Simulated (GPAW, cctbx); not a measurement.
## NaTlS: deformation density and structure factors from DFT

Question: by how much does bonding change the X-ray structure factors of NaTlS, how firmly does DFT give the change, and what does a routine refinement make of it?

The cell comes from substitution in a known structure type and wasn't matched to any measured phase. All numbers below are calculated.

**1. Relax the structure**

The density hangs on the geometry, so cell and atoms are relaxed first, with the symmetry held. The cutoff is set higher than for the density because stress converges slowly with plane waves.

Settings: GPAW 26.7.0, PBE, 570 eV, 3×3×2 k-points (along the axes of the calculation cell), Fermi–Dirac width 0.05 eV, BFGS to 0.03 eV/Å.

```text
cell
1.0
     5.767000000    0.000000000    0.000000000
    -2.883500000    4.994368504    0.000000000
     0.000000000    0.000000000    7.875000000
Tl S Na
2 2 2
Direct
0.333333333 0.666666667 0.750000000
0.666666667 0.333333333 0.250000000
0.666666667 0.333333333 0.750000000
0.333333333 0.666666667 0.250000000
0.000000000 0.000000000 0.500000000
0.000000000 0.000000000 0.000000000
```

```console
$ OMP_NUM_THREADS=1 mpirun -n 4 gpaw python run.py > gpaw.log
```

```text
BFGS:    0      -17.339358        1.295641
BFGS:    1      -17.392604        1.277522
BFGS:    2      -17.794690        1.108994
BFGS:    3      -18.135385        0.896345
...
BFGS:    9      -18.660702        0.105884
BFGS:   10      -18.666615        0.052643
BFGS:   11      -18.667411        0.012074
cell  5.1192 5.1192 7.0254  90.00 90.00 120.00
volume 159.446 A^3, largest force 0.000 eV/A, largest stress 0.07 GPa
```

The cell moved far, while the k-mesh and basis were chosen for the start, so the final shape may be somewhat biased.

After 11 steps the volume has changed by -29.7 % and the energy by -1.328 eV; the largest stress left is 0.07 GPa. It took 98 s on 4 cores of Arm Neoverse V1 (shared host), peak memory 1.1 GiB.

Relaxed structure: P6_3/mmc (no. 194), a = 5.1192 Å, b = 5.1192 Å, c = 7.0254 Å, α = 90.00°, β = 90.00°, γ = 120.00°.

```
atom  mult.    x    y    z
 Tl1      2  1/3  2/3  3/4
  S1      2  2/3  1/3  3/4
 Na1      2    0    0  1/2
```

**2. The all-electron density**

X-rays see the whole electron density, so the PAW density is rebuilt with its core regions. Subtracting spherical free atoms from the same code cancels the cores and leaves the deformation density Δρ, the part due to bonding.

Settings: PBE, 450 eV, 4×4×3 k-points (along the axes of the calculation cell), Fermi–Dirac width 0.05 eV; primitive cell of 6 atoms.

```console
$ OMP_NUM_THREADS=1 mpirun -n 4 gpaw python run.py > gpaw.log
```

```text
|iter:   1|       0s |  -19.844985 | -0.51 |       |
|iter:   2|       1s |  -19.528575 | -2.24 | -1.21 |
|iter:   3|       2s |  -18.632898 | -1.61 | -1.26 |
...
|iter:   7|       6s |  -18.624991c| -5.97 | -3.49 |
|iter:   8|       6s |  -18.624992c| -7.10 | -4.28c|
|iter:   9|       7s |  -18.624992c| -7.90c| -4.77c|
```

```text
grid (54, 54, 70)  electrons 216.000  moved by bonding 0.968 e
deformation density beyond 0.5 A of the nuclei: max 0.042, min -0.038 e/A^3
atom        x       y       z   Voronoi charge  moment
Tl1    0.3333  0.6667  0.7500      0.142       0.00
Tl2    0.6667  0.3333  0.2500      0.142       0.00
S 3    0.6667  0.3333  0.7500     -0.431       0.00
S 4    0.3333  0.6667  0.2500     -0.431       0.00
Na5    0.0000  0.0000  0.5000      0.289       0.00
Na6    0.0000  0.0000  0.0000      0.289       0.00
mean inner potential of superposed free atoms 13.492 V
total magnetic moment 0.000 muB
```

Deformation density in a plane through the shortest contact of the Tl atom at the origin, in 0.01 e/Å³ (clipped at ±99); x from -1.6 to 4.6 Å, y from 2.4 down to -2.4 Å:

```text
  .   .   2   4   2   0  -1  -2  -2  -1  -1   0   1   1   .   .
  0  -1   3   3   2   0  -1  -1  -1  -1   0   0   0  -2   0  -1
  3   3   3   2   1   0  -1  -1   0   1   1   2   1   0  -2  -1
  3   3   2   0   0   1   0   0   1   2   3   3   3   2   1   0
  1   1  -1  -3   0   1   1   1   2   3   4   2   2   3   2   1
  0   0  -1   1   .   0  -2   1   3   3   0   .  -2   3   3   1
  0   1   2   .   .   4  -3   0   3   2  -3   .   .   3   4   2
  0   0  -1   2   .   0  -2   1   3   3   0   .  -2   3   3   1
  1   1  -1  -3   0   1   1   1   2   3   4   2   2   3   2   1
  3   3   2   0   0   1   0   0   1   2   3   3   3   2   1   0
  3   3   3   2   1   0  -1  -1   0   1   1   2   1   0  -3  -1
  0  -1   3   3   2   0  -1  -1  -1  -1   0   0   0  -3   0  -1
  .   .   2   4   2   0  -1  -2  -2  -1  -1   0   1   2   .   .
```

Atoms in or within 0.15 Å of the plane: Tl (0.0, 0.0), S (3.0, 0.0) Å. Dots mark points within about 0.45 Å of a nucleus; large values next to them are atomic features.

S gains most (-0.43 e) and Na loses most (+0.29 e), as electronegativity suggests. Such charges fall far short of formal ones, since overlapping free atoms already put density on their neighbours. Along the shortest contact from the Tl atom at the map's origin, Tl–S at 2.96 Å, Δρ is +0.02 e/Å³ at the midpoint and highest, +0.03, 1.89 Å from Tl (points within 0.5 Å of a nucleus left out): little piles up between the atoms. Point values carry grid noise of about 0.01 e/Å³. The run needed 9 iterations, 13 s.

**3. From the density to structure factors**

The Fourier components of Δρ, added to those of the free atoms, give the static X-ray structure factors; the Mott–Bethe relation turns them into the Fourier components V of the potential that fast electrons feel.

```text
static structure factors of the conventional cell: F in electrons, V (Mott-Bethe) in volts
   h  k  l      d  |F| table  |F| free   |F| DFT   change   |V| free  |V| DFT  change %
   1  0  0  4.4334    70.494    70.448    70.873    0.425     2.572    2.332     -9.3
   1  0  1  3.7493   105.871   105.816   105.391   -0.425     2.735    2.906      6.3
   0  0  2  3.5127   154.448   154.429   154.971    0.542     6.233    6.041     -3.1
   1  0  2  2.7532    99.145    99.091    99.109    0.018     4.338    4.334     -0.1
   1  1  0  2.5596   177.708   177.633   177.589   -0.044     7.226    7.234      0.1
   2  0  0  2.2167    61.267    61.333    61.365    0.032     1.931    1.926     -0.2
   2  0  1  2.1139    96.410    96.318    96.403    0.085     2.090    2.079     -0.5
   1  0  3  2.0707    95.914    95.822    95.977    0.155     2.066    2.047     -0.9
   1  1  2  2.0687   135.644   135.698   135.517   -0.181     4.466    4.488      0.5
   2  0  2  1.8746    87.850    87.754    87.773    0.020     3.157    3.155     -0.1
   0  0  4  1.7564   157.021   156.906   156.860   -0.046     5.240    5.244      0.1
   2  1  0  1.6757    56.338    56.391    56.286   -0.105     1.502    1.511      0.6
   1  0  4  1.6329    55.872    55.922    55.862   -0.060     1.462    1.467      0.3
   2  1  1  1.6299    89.250    89.169    89.260    0.092     1.788    1.781     -0.4
```

The largest X-ray change is +0.54 e on 002, 0.4 % of |F|. For electrons V goes as (Z − F)/g², so a change of F counts against Z − F, which is small at low angle and wherever the atoms' terms cancel: |V| of 100 moves by -9.3 % (2.57 to 2.33 V) against +0.6 % in |F|. The tabulated Hartree–Fock atoms differ from the free DFT atoms by up to 0.11 e, so the choice of reference atom matters too.

**4. Convergence**

Cutoff and k-mesh: one is changed at a time, to find what the result needs.

| run | ΔF 002 (e) | ΔF 100 (e) | ΔF 101 (e) | q(S) (e) | moved (e) | time |
| --- | --- | --- | --- | --- | --- | --- |
| 450 eV 4×4×3 | +0.542 | +0.425 | -0.425 | -0.431 | 0.968 | 13 s |
| 250 eV 4×4×3 | +0.528 | +0.421 | -0.435 | -0.431 | 1.072 | 8 s |
| 350 eV 4×4×3 | +0.537 | +0.424 | -0.428 | -0.431 | 0.975 | 9.7 s |
| 750 eV 4×4×3 | +0.542 | +0.426 | -0.425 | -0.431 | 0.984 | 22 s |
| 450 eV 2×2×1 | +0.423 | +0.359 | -0.365 | -0.376 | 0.864 | 7.2 s |
| 450 eV 3×3×2 | +0.577 | +0.404 | -0.425 | -0.428 | 0.971 | 10 s |

Within 0.01 e of the base on all three: 350 eV 4×4×3 and 750 eV 4×4×3. The largest error, 0.119 e, comes with 450 eV 2×2×1. The moved charge is off by up to 11 % among these runs. Times are from shared hosts.

**5. What a spherical-atom refinement makes of it**

Routine crystallography fits spherical atoms. To see the bias, intensities are simulated from tabulated atoms plus the DFT change ΔF, so that bonding alone can misfit (6950 reflections of the full sphere, merged to the counts below, to 0.45 Å, 1.5 % proportional noise plus counting noise, assumed isotropic U as listed, Δρ smeared by the mean U) and refined with cctbx over different ranges.

| range | data | R1 | GooF | U Tl1 (true 0.0056) | U S1 (true 0.0101) | U Na1 (true 0.0112) | largest shift (Å) | Δρ max, min (e/Å³) |
| --- | --- | --- | --- | --- | --- | --- | --- | --- |
| all data | 386 | 0.0025 | 0.97 | 0.0056 | 0.0101 | 0.0112 | 0.0000 | 0.21, -0.21 |
| low resolution, d > 0.84 | 71 | 0.0023 | 1.01 | 0.0056 | 0.0101 | 0.0110 | 0.0000 | 0.10, -0.11 |
| high order, d < 0.75 | 291 | 0.0027 | 0.96 | 0.0056 | 0.0101 | 0.0112 | 0.0000 | 0.20, -0.22 |
| occupancies free, d > 0.7 | 116 | 0.0024 | 1.01 | 0.0056 | 0.0103 | 0.0111 | 0.0000 | 0.14, -0.12 |

With all data GooF is 0.97, so at this noise the bonding hardly shows; the top residual peak, near noise level, lies 1.08 Å from S and 2.44 Å from Tl. No U is off by more than 3 s.u. at low resolution. Symmetry fixes every coordinate, so the shifts are zero by construction. With Tl1 held at 1 and the scale free, the other occupancies refine to S1 1.006(0.004) and Na1 0.998(0.005), within three s.u. of full.

**6. Answer**

Bonding moves 0.97 e in the primitive cell of NaTlS and changes the structure factors of the conventional cell in the table above by at most 0.54 e (002, 0.4 %), and among reflections above 2 % of the strongest by up to 0.6 % (100). The shortest bond, Tl–S, has Δρ = +0.02 e/Å³ at its midpoint. Within 0.01 e of the base on all three: 350 eV 4×4×3 and 750 eV 4×4×3. The largest error, 0.119 e, comes with 450 eV 2×2×1. The moved charge is off by up to 11 % among these runs. With all data GooF is 0.97, so at this noise the bonding hardly shows. Limits: static density, frozen cores, no spin–orbit coupling.

[Outputs are excerpts: Python notices, other lines and further rows are left out; steps that failed or that the build refused (PBEsol, TPSS) are not shown.]

[Logs are printed without paths, hosts, clocks, repeated set-up lines and the standing remarks that a program may print on its own settings, such as how far it seeks lower states.]
